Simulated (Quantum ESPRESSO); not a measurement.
# ordered Ga(1-x)Al(x)N in the cubic cell, stepped through the share x of Al, part 5 of 7

Wanted: a table for ordered Ga(1-x)Al(x)N in the cubic cell against the share x of Al, and what can be fitted to it.

Quantum ESPRESSO 7.5; plane-wave DFT, PBE, GBRV ultrasoft pseudopotentials.

So far. Step 2 (Variable-cell relaxation, 0):  The last row is no step: it is a fresh SCF in the final cell with a new plane-wave basis, +0 meV from the row before. Step 5 (Relaxing cell and ions, 0.25):  The last row is no step: it is a fresh SCF in the final cell with a new plane-wave basis, +0 meV from the row before.

**8. Variable-cell relaxation, 0.5**

System of this step: Ga(1-x)Al(x)N, x = 2/4, cubic cell. Symmetry: P-4m2, No. 115, tetragonal system. The conventional cell has a = 3.164 Å, b = 3.164 Å, c = 4.475 Å, α = 90.00°, β = 90.00°, γ = 90.00°. Nearest to Al lie 4 N at 1.94 Å. Nearest to Ga lie 4 N at 1.94 Å. N has 2 Al at 1.94 Å and 2 Ga at 1.94 Å nearest. Farther neighbours and most contacts between anions are not listed.

File m2.relax.in:

```
&control
  prefix = 'm2.relax'
  outdir = './out'
  pseudo_dir = './pseudo'
  nstep = 60
  forc_conv_thr = 0.0004
  calculation = 'vc-relax'
/
&system
  ibrav = 0
  nat = 8
  ntyp = 3
  ecutwfc = 50
  ecutrho = 250
  occupations = 'fixed'
/
&electrons
  conv_thr = 1e-10
  mixing_beta = 0.6
  electron_maxstep = 120
/
&ions
/
&cell
  cell_dofree = 'xyz'
  press_conv_thr = 0.3
/
ATOMIC_SPECIES
  Al  26.9815  al_pbe_v1.uspp.F.UPF
  Ga  69.7230  ga_pbe_v1.4.uspp.F.UPF
  N   14.0070  n_pbe_v1.2.uspp.F.UPF
CELL_PARAMETERS angstrom
  4.47500000000000 0.00000000000000 0.00000000000000
  0.00000000000000 4.47500000000000 0.00000000000000
  0.00000000000000 0.00000000000000 4.47500000000000
ATOMIC_POSITIONS crystal
  Al  0.000000000000 0.000000000000 0.000000000000
  Ga  0.500000000000 0.500000000000 0.000000000000
  Al  0.500000000000 0.000000000000 0.500000000000
  Ga  0.000000000000 0.500000000000 0.500000000000
  N   0.250000000000 0.250000000000 0.250000000000
  N   0.750000000000 0.750000000000 0.250000000000
  N   0.750000000000 0.250000000000 0.750000000000
  N   0.250000000000 0.750000000000 0.750000000000
K_POINTS automatic
  4 4 4 0 0 0
```

The run is started by

```console
$ OMP_NUM_THREADS=1 mpirun -n 4 pw.x -nk 4 -in m2.relax.in > m2.relax.out
```

The program printed:

```text
[banner, memory and clock lines left out]
Program PWSCF v.7.5 starts
[...]
Message from routine setup:
[...]
number of electrons       =        64.00
     number of Kohn-Sham states=           32
     kinetic-energy cutoff     =      50.0000  Ry
     charge density cutoff     =     250.0000  Ry
[...]
number of k points=    18
[...]
Dense  grid:    40339 G-vectors     FFT dimensions: (  45,  45,  45)
[...]
Starting wfcs are   48 randomized atomic wfcs
[...]
estimated scf accuracy    <       6.63073588 Ry
[...]
estimated scf accuracy    <       3.33701816 Ry
[...]
estimated scf accuracy    <       0.10603303 Ry
[...]
estimated scf accuracy    <       0.00325009 Ry
[...]
estimated scf accuracy    <       0.00155210 Ry
[...]
estimated scf accuracy    <       0.00008964 Ry
[...]
estimated scf accuracy    <       0.00002026 Ry
[...]
estimated scf accuracy    <       0.00000747 Ry
[...]
estimated scf accuracy    <       0.00000040 Ry
[...]
estimated scf accuracy    <       0.00000001 Ry
[...]
estimated scf accuracy    <          5.1E-10 Ry
[...]
estimated scf accuracy    <          1.4E-10 Ry
[...]
highest occupied level (ev):     8.7202
!    total energy              =    -925.18529307 Ry
     estimated scf accuracy    <          2.7E-11 Ry
[...]
one-electron contribution =    -808.68657158 Ry
     hartree contribution      =     437.95606239 Ry
     xc contribution           =    -127.84525177 Ry
     ewald contribution        =    -426.60953212 Ry
     convergence has been achieved in  13 iterations
[...]
Total force =     0.095422     Total SCF correction =     0.000002
[...]
estimated scf accuracy    <       0.00230293 Ry
[...]
estimated scf accuracy    <       0.00026783 Ry
[...]
estimated scf accuracy    <       0.00000976 Ry
[...]
estimated scf accuracy    <       0.00000099 Ry
[...]
estimated scf accuracy    <       0.00000016 Ry
[...]
estimated scf accuracy    <       0.00000001 Ry
[...]
estimated scf accuracy    <          4.7E-09 Ry
[...]
estimated scf accuracy    <          3.0E-10 Ry
[...]
highest occupied level (ev):     8.6599
!    total energy              =    -925.19218626 Ry
     estimated scf accuracy    <          1.5E-11 Ry
[...]
one-electron contribution =    -805.18554803 Ry
     hartree contribution      =     436.02870338 Ry
     xc contribution           =    -127.82454271 Ry
     ewald contribution        =    -428.21079890 Ry
     convergence has been achieved in   9 iterations
[...]
Total force =     0.048757     Total SCF correction =     0.000010
[...]
estimated scf accuracy    <       0.00286526 Ry
[...]
estimated scf accuracy    <       0.00034126 Ry
[...]
estimated scf accuracy    <       0.00001354 Ry
[...]
estimated scf accuracy    <       0.00000106 Ry
[...]
estimated scf accuracy    <       0.00000014 Ry
[...]
estimated scf accuracy    <          6.1E-09 Ry
[...]
estimated scf accuracy    <          2.1E-09 Ry
[...]
estimated scf accuracy    <          2.7E-10 Ry
[...]
highest occupied level (ev):     8.6766
!    total energy              =    -925.19467171 Ry
     estimated scf accuracy    <          2.2E-11 Ry
[...]
one-electron contribution =    -800.30677163 Ry
     hartree contribution      =     433.58378511 Ry
     xc contribution           =    -127.83372076 Ry
     ewald contribution        =    -430.63796444 Ry
     convergence has been achieved in   9 iterations
[...]
Total force =     0.000191     Total SCF correction =     0.000011
[...]
estimated scf accuracy    <       0.00000044 Ry
[...]
estimated scf accuracy    <       0.00000007 Ry
[...]
estimated scf accuracy    <          5.4E-09 Ry
[...]
estimated scf accuracy    <          6.0E-10 Ry
[...]
estimated scf accuracy    <          2.2E-11 Ry
[...]
estimated scf accuracy    <          5.8E-12 Ry
[...]
highest occupied level (ev):     8.6676
!    total energy              =    -925.19467872 Ry
     estimated scf accuracy    <          2.7E-13 Ry
[...]
one-electron contribution =    -800.37312540 Ry
     hartree contribution      =     433.59681942 Ry
     xc contribution           =    -127.83038345 Ry
     ewald contribution        =    -430.58798928 Ry
     convergence has been achieved in   7 iterations
[...]
Total force =     0.000034     Total SCF correction =     0.000001
[...]
estimated scf accuracy    <       0.00000120 Ry
[...]
estimated scf accuracy    <       0.00000013 Ry
[...]
estimated scf accuracy    <       0.00000001 Ry
[...]
estimated scf accuracy    <          1.3E-09 Ry
[...]
estimated scf accuracy    <          1.7E-10 Ry
[...]
estimated scf accuracy    <          1.5E-11 Ry
[...]
estimated scf accuracy    <          1.5E-12 Ry
[...]
highest occupied level (ev):     8.6610
!    total energy              =    -925.19468450 Ry
     estimated scf accuracy    <          3.2E-13 Ry
[...]
one-electron contribution =    -800.33474027 Ry
     hartree contribution      =     433.56508348 Ry
     xc contribution           =    -127.82828242 Ry
     ewald contribution        =    -430.59674529 Ry
     convergence has been achieved in   8 iterations
[...]
Total force =     0.000087     Total SCF correction =     0.000002
[...]
estimated scf accuracy    <       0.00000082 Ry
[...]
estimated scf accuracy    <       0.00000011 Ry
[...]
estimated scf accuracy    <       0.00000001 Ry
[...]
estimated scf accuracy    <          9.4E-10 Ry
[...]
estimated scf accuracy    <          7.3E-11 Ry
[...]
estimated scf accuracy    <          1.5E-11 Ry
[...]
estimated scf accuracy    <          1.9E-12 Ry
[...]
highest occupied level (ev):     8.6610
!    total energy              =    -925.19468647 Ry
     estimated scf accuracy    <          4.1E-14 Ry
[...]
one-electron contribution =    -800.22509956 Ry
     hartree contribution      =     433.51313481 Ry
     xc contribution           =    -127.82871823 Ry
     ewald contribution        =    -430.65400349 Ry
     convergence has been achieved in   8 iterations
[...]
Total force =     0.000074     Total SCF correction =     0.000000
[...]
estimated scf accuracy    <       0.00000007 Ry
[...]
estimated scf accuracy    <       0.00000001 Ry
[...]
estimated scf accuracy    <          7.0E-10 Ry
[...]
estimated scf accuracy    <          8.3E-11 Ry
[...]
estimated scf accuracy    <          7.8E-12 Ry
[...]
highest occupied level (ev):     8.6630
!    total energy              =    -925.19468671 Ry
     estimated scf accuracy    <          6.0E-13 Ry
[...]
one-electron contribution =    -800.17079829 Ry
     hartree contribution      =     433.49147191 Ry
     xc contribution           =    -127.82961014 Ry
     ewald contribution        =    -430.68575018 Ry
     convergence has been achieved in   6 iterations
[...]
Total force =     0.000019     Total SCF correction =     0.000000
[...]
number of electrons       =        64.00
     number of Kohn-Sham states=           32
     kinetic-energy cutoff     =      50.0000  Ry
     charge density cutoff     =     250.0000  Ry
[...]
number of k points=    18
[...]
Dense  grid:    40451 G-vectors     FFT dimensions: (  45,  45,  45)
[...]
Starting wfcs are   48 randomized atomic wfcs
[...]
estimated scf accuracy    <       7.63193751 Ry
[...]
estimated scf accuracy    <       4.57540537 Ry
[...]
estimated scf accuracy    <       0.17320750 Ry
[...]
estimated scf accuracy    <       0.01190844 Ry
[...]
estimated scf accuracy    <       0.00207031 Ry
[...]
estimated scf accuracy    <       0.00064281 Ry
[...]
estimated scf accuracy    <       0.00010421 Ry
[...]
estimated scf accuracy    <       0.00000281 Ry
[...]
estimated scf accuracy    <       0.00000030 Ry
[...]
estimated scf accuracy    <       0.00000006 Ry
[...]
estimated scf accuracy    <          9.0E-09 Ry
[...]
estimated scf accuracy    <          1.5E-10 Ry
[...]
estimated scf accuracy    <          2.5E-11 Ry
[...]
estimated scf accuracy    <          3.0E-12 Ry
[...]
highest occupied level (ev):     8.6630
!    total energy              =    -925.19468794 Ry
     estimated scf accuracy    <          8.3E-15 Ry
[...]
one-electron contribution =    -800.17079740 Ry
     hartree contribution      =     433.49146931 Ry
     xc contribution           =    -127.82960966 Ry
     ewald contribution        =    -430.68575018 Ry
     convergence has been achieved in  15 iterations
[...]
Total force =     0.000016     Total SCF correction =     0.000000
[...]
```

Elapsed: 98 s, on 4 MPI ranks of Arm Neoverse V1, shared host; peak memory 0.46 GiB; 6.5 min of CPU time.

The steps of the relaxation:

```
step  energy less that of the first step (eV)  largest force (eV/Å)  volume (Å³)
   1                                   0.0000                1.2267        89.61
   2                                  -0.0938                0.6268        89.87
   3                                  -0.1276                0.0025        89.64
   4                                  -0.1277                0.0004        89.70
   5                                  -0.1278                0.0011        89.73
   6                                  -0.1278                0.0009        89.73
   7                                  -0.1278                0.0002        89.71
   8                                  -0.1278                0.0002        89.71
```

```
     cell as run  before  after  change
           a (Å)   4.475  4.482  +0.2 %
           b (Å)   4.475  4.466  -0.2 %
           c (Å)   4.475  4.482  +0.2 %
volume (Å³/atom)   11.20  11.21  +0.1 %
```

The atoms that moved most (Å, as changes of fractional coordinates times the final cell):

```
atom     dx      dy     dz  length
  N7  0.000  -0.052  0.000   0.052
  N5  0.000  -0.052  0.000   0.052
  N8  0.000   0.052  0.000   0.052
  N6  0.000   0.052  0.000   0.052
```

 The last row is no step: it is a fresh SCF in the final cell with a new plane-wave basis, -0 meV from the row before.

This step gave:

| Property | Result |
| --- | --- |
| free energy | -12587.9150 eV |
| valence top, on the run's zero | 8.663 eV |

**9. Self-consistent run, 0.5**

File m2.scf.in:

```
&control
  prefix = 'm2.scf'
  outdir = './out'
  pseudo_dir = './pseudo'
  calculation = 'scf'
  tprnfor = .true.
/
&system
  ibrav = 0
  nat = 8
  ntyp = 3
  ecutwfc = 40
  ecutrho = 200
  occupations = 'fixed'
  nbnd = 36
/
&electrons
  conv_thr = 1e-09
  mixing_beta = 0.6
  electron_maxstep = 120
/
ATOMIC_SPECIES
  Al  26.9815  al_pbe_v1.uspp.F.UPF
  Ga  69.7230  ga_pbe_v1.4.uspp.F.UPF
  N   14.0070  n_pbe_v1.2.uspp.F.UPF
CELL_PARAMETERS angstrom
  4.48207740900000 0.00000000000000 0.00000000000000
  0.00000000000000 4.46564927000000 0.00000000000000
  0.00000000000000 0.00000000000000 4.48207740900000
ATOMIC_POSITIONS crystal
  Al  0.000000000000 0.000000000000 0.000000000000
  Ga  0.500000000000 0.500000000000 0.000000000000
  Al  0.500000000000 0.000000000000 0.500000000000
  Ga  0.000000000000 0.500000000000 0.500000000000
  N   0.250000008700 0.238316106700 0.250000008700
  N   0.749999991300 0.761683893300 0.250000008700
  N   0.749999991300 0.238316106700 0.749999991300
  N   0.250000008700 0.761683893300 0.749999991300
K_POINTS automatic
  6 6 6 0 0 0
```

The run is started by

```console
$ OMP_NUM_THREADS=1 mpirun -n 4 pw.x -nk 4 -in m2.scf.in > m2.scf.out
```

The program printed:

```text
[banner, memory and clock lines left out]
Program PWSCF v.7.5 starts
[...]
Message from routine setup:
[...]
number of electrons       =        64.00
     number of Kohn-Sham states=           36
     kinetic-energy cutoff     =      40.0000  Ry
     charge density cutoff     =     200.0000  Ry
[...]
number of k points=    40
[...]
Dense  grid:    28885 G-vectors     FFT dimensions: (  40,  40,  40)
[...]
Starting wfcs are   48 randomized atomic wfcs
[...]
estimated scf accuracy    <       6.96388547 Ry
[...]
estimated scf accuracy    <       4.00793166 Ry
[...]
estimated scf accuracy    <       0.11126789 Ry
[...]
estimated scf accuracy    <       0.01152971 Ry
[...]
estimated scf accuracy    <       0.00192376 Ry
[...]
estimated scf accuracy    <       0.00014332 Ry
[...]
estimated scf accuracy    <       0.00000113 Ry
[...]
estimated scf accuracy    <       0.00000053 Ry
[...]
estimated scf accuracy    <       0.00000003 Ry
[...]
estimated scf accuracy    <          2.1E-09 Ry
[...]
highest occupied, lowest unoccupied level (ev):     8.6631   11.3057
!    total energy              =    -925.18867231 Ry
     estimated scf accuracy    <          1.5E-10 Ry
[...]
one-electron contribution =    -800.17273522 Ry
     hartree contribution      =     433.50103227 Ry
     xc contribution           =    -127.83121919 Ry
     ewald contribution        =    -430.68575016 Ry
     convergence has been achieved in  11 iterations
[...]
Total force =     0.000023     Total SCF correction =     0.000004
[...]
```

The job ended after 22 s (4 MPI ranks; peak memory 0.38 GiB).

Read from the output:

* free energy: -12587.8332 eV
* conduction bottom, on the run's zero: 11.31 eV
* gap by band count: 2.643 eV

**10. Complex band structure, 0.5**

File m2.cbs.in:

```
&inputcond
  outdir = './out'
  prefixl = 'm2.scf'
  band_file = 'm2.cbs'
  ikind = 0
  ewind = 4.0
  epsproj = 1e-05
  nz1 = 7
  energy0 = 5.6
  denergy = -0.2
/
3
  0.00000000 0.00000000 1.00000000
  0.50000000 0.00000000 1.00000000
  0.50000000 0.50000000 1.00000000
34
```

The run is started by

```console
$ OMP_NUM_THREADS=1 mpirun -n 4 pwcond.x -in m2.cbs.in > m2.cbs.out
```

The program printed:

```text
[banner, memory and clock lines left out]
Program PWCOND v.7.5 starts

          URL

     ./out/m2.scf.save/

     IMPORTANT: XC functional enforced from input :
     Exchange-correlation= PBE
                           (   1   4   3   4   0   0   0)
     Any further DFT definition will be discarded
     Please, verify this is what you really want

     Reading collected, re-writing distributed wavefunctions

===== INPUT FILE containing the left lead =====

     GEOMETRY:

     lattice parameter (alat)  =       8.4699  a.u.
[...]
0.3682058   0.0000000  -1.0000000
   0.3682745   0.0000000  -1.0000000
   0.4518425   0.0000000  -1.0000000
   0.4520703  -0.0000000  -1.0000000
 Left moving states:
   k1(2pi/a)   k2(2pi/a)   E-Ef (eV)
  -0.3681936   0.0000000  -1.0000000
  -0.3682703   0.0000000  -1.0000000
  -0.4518670  -0.0000000  -1.0000000
  -0.4520746   0.0000000  -1.0000000

Note: The following floating-point exceptions are signalling: IEEE_UNDERFLOW_FLAG
Note: The following floating-point exceptions are signalling: IEEE_UNDERFLOW_FLAG
Note: The following floating-point exceptions are signalling: IEEE_UNDERFLOW_FLAG
Note: The following floating-point exceptions are signalling: IEEE_UNDERFLOW_FLAG
```

Run time: 5.2 min. Hardware: 4 MPI ranks; peak memory 0.4 GiB; 21 min of CPU time.

K across = (0, 0) in the cell's reciprocal vectors; values within 0.0025 1/Å of each other count once, columns are sorted by size at each energy, a dash where no further value was kept. The Im kz of the slowest decaying states by energy, zero at the highest filled level of the SCF mesh:

```
energy (eV)  decay 1 (Å⁻¹)  decay 2 (Å⁻¹)  decay 3 (Å⁻¹)
      -1.00          0.341          0.351          0.406
      -0.80          0.346          0.363          0.428
      -0.60          0.345          0.372          0.447
      -0.40          0.336          0.378          0.463
       0.00          0.017          0.029          0.298
       0.20          0.106          0.243          0.345
       0.40          0.143          0.335          0.378
       0.60          0.166          0.378          0.401
       0.80          0.181          0.373          0.422
       1.00           0.19          0.366          0.438
       1.20          0.195          0.357           0.45
       1.60           0.19          0.334          0.466
       1.80          0.181           0.32          0.405
       2.00          0.167          0.303          0.376
       2.20          0.145          0.284           0.35
       2.40          0.112          0.261          0.324
       2.60          0.048          0.235          0.297
       2.80          0.202          0.266          0.287
       3.00          0.161          0.227           0.23
       3.40          0.126          0.496          0.534
       3.60          0.487          0.528          0.699
       3.80          0.477          0.521          0.707
       4.00          0.466          0.513          0.714
       4.20          0.453          0.505           0.72
       4.40          0.438          0.496          0.726
       4.60          0.421          0.485           0.73
       5.00           0.38          0.462          0.736
       5.20          0.101          0.354          0.448
       5.40          0.154          0.323          0.433
       5.60          0.189          0.285          0.417
```

(Part 5 of 7 ends here.)

[Logs are printed without paths, hosts, clocks, repeated set-up lines and the standing remarks that a program may print on its own settings, such as how far it seeks lower states.]

[Hosts, paths, dates, database ids (printed as entryN), source tags and the programs' standing remarks are cut or masked in the printed files.]

[Maps of the electrostatic potential energy from the unnamed code leave out the sawtooth potential of an applied field or a dipole correction, so their vacuum need not be flat; planar profiles and work functions include it.]
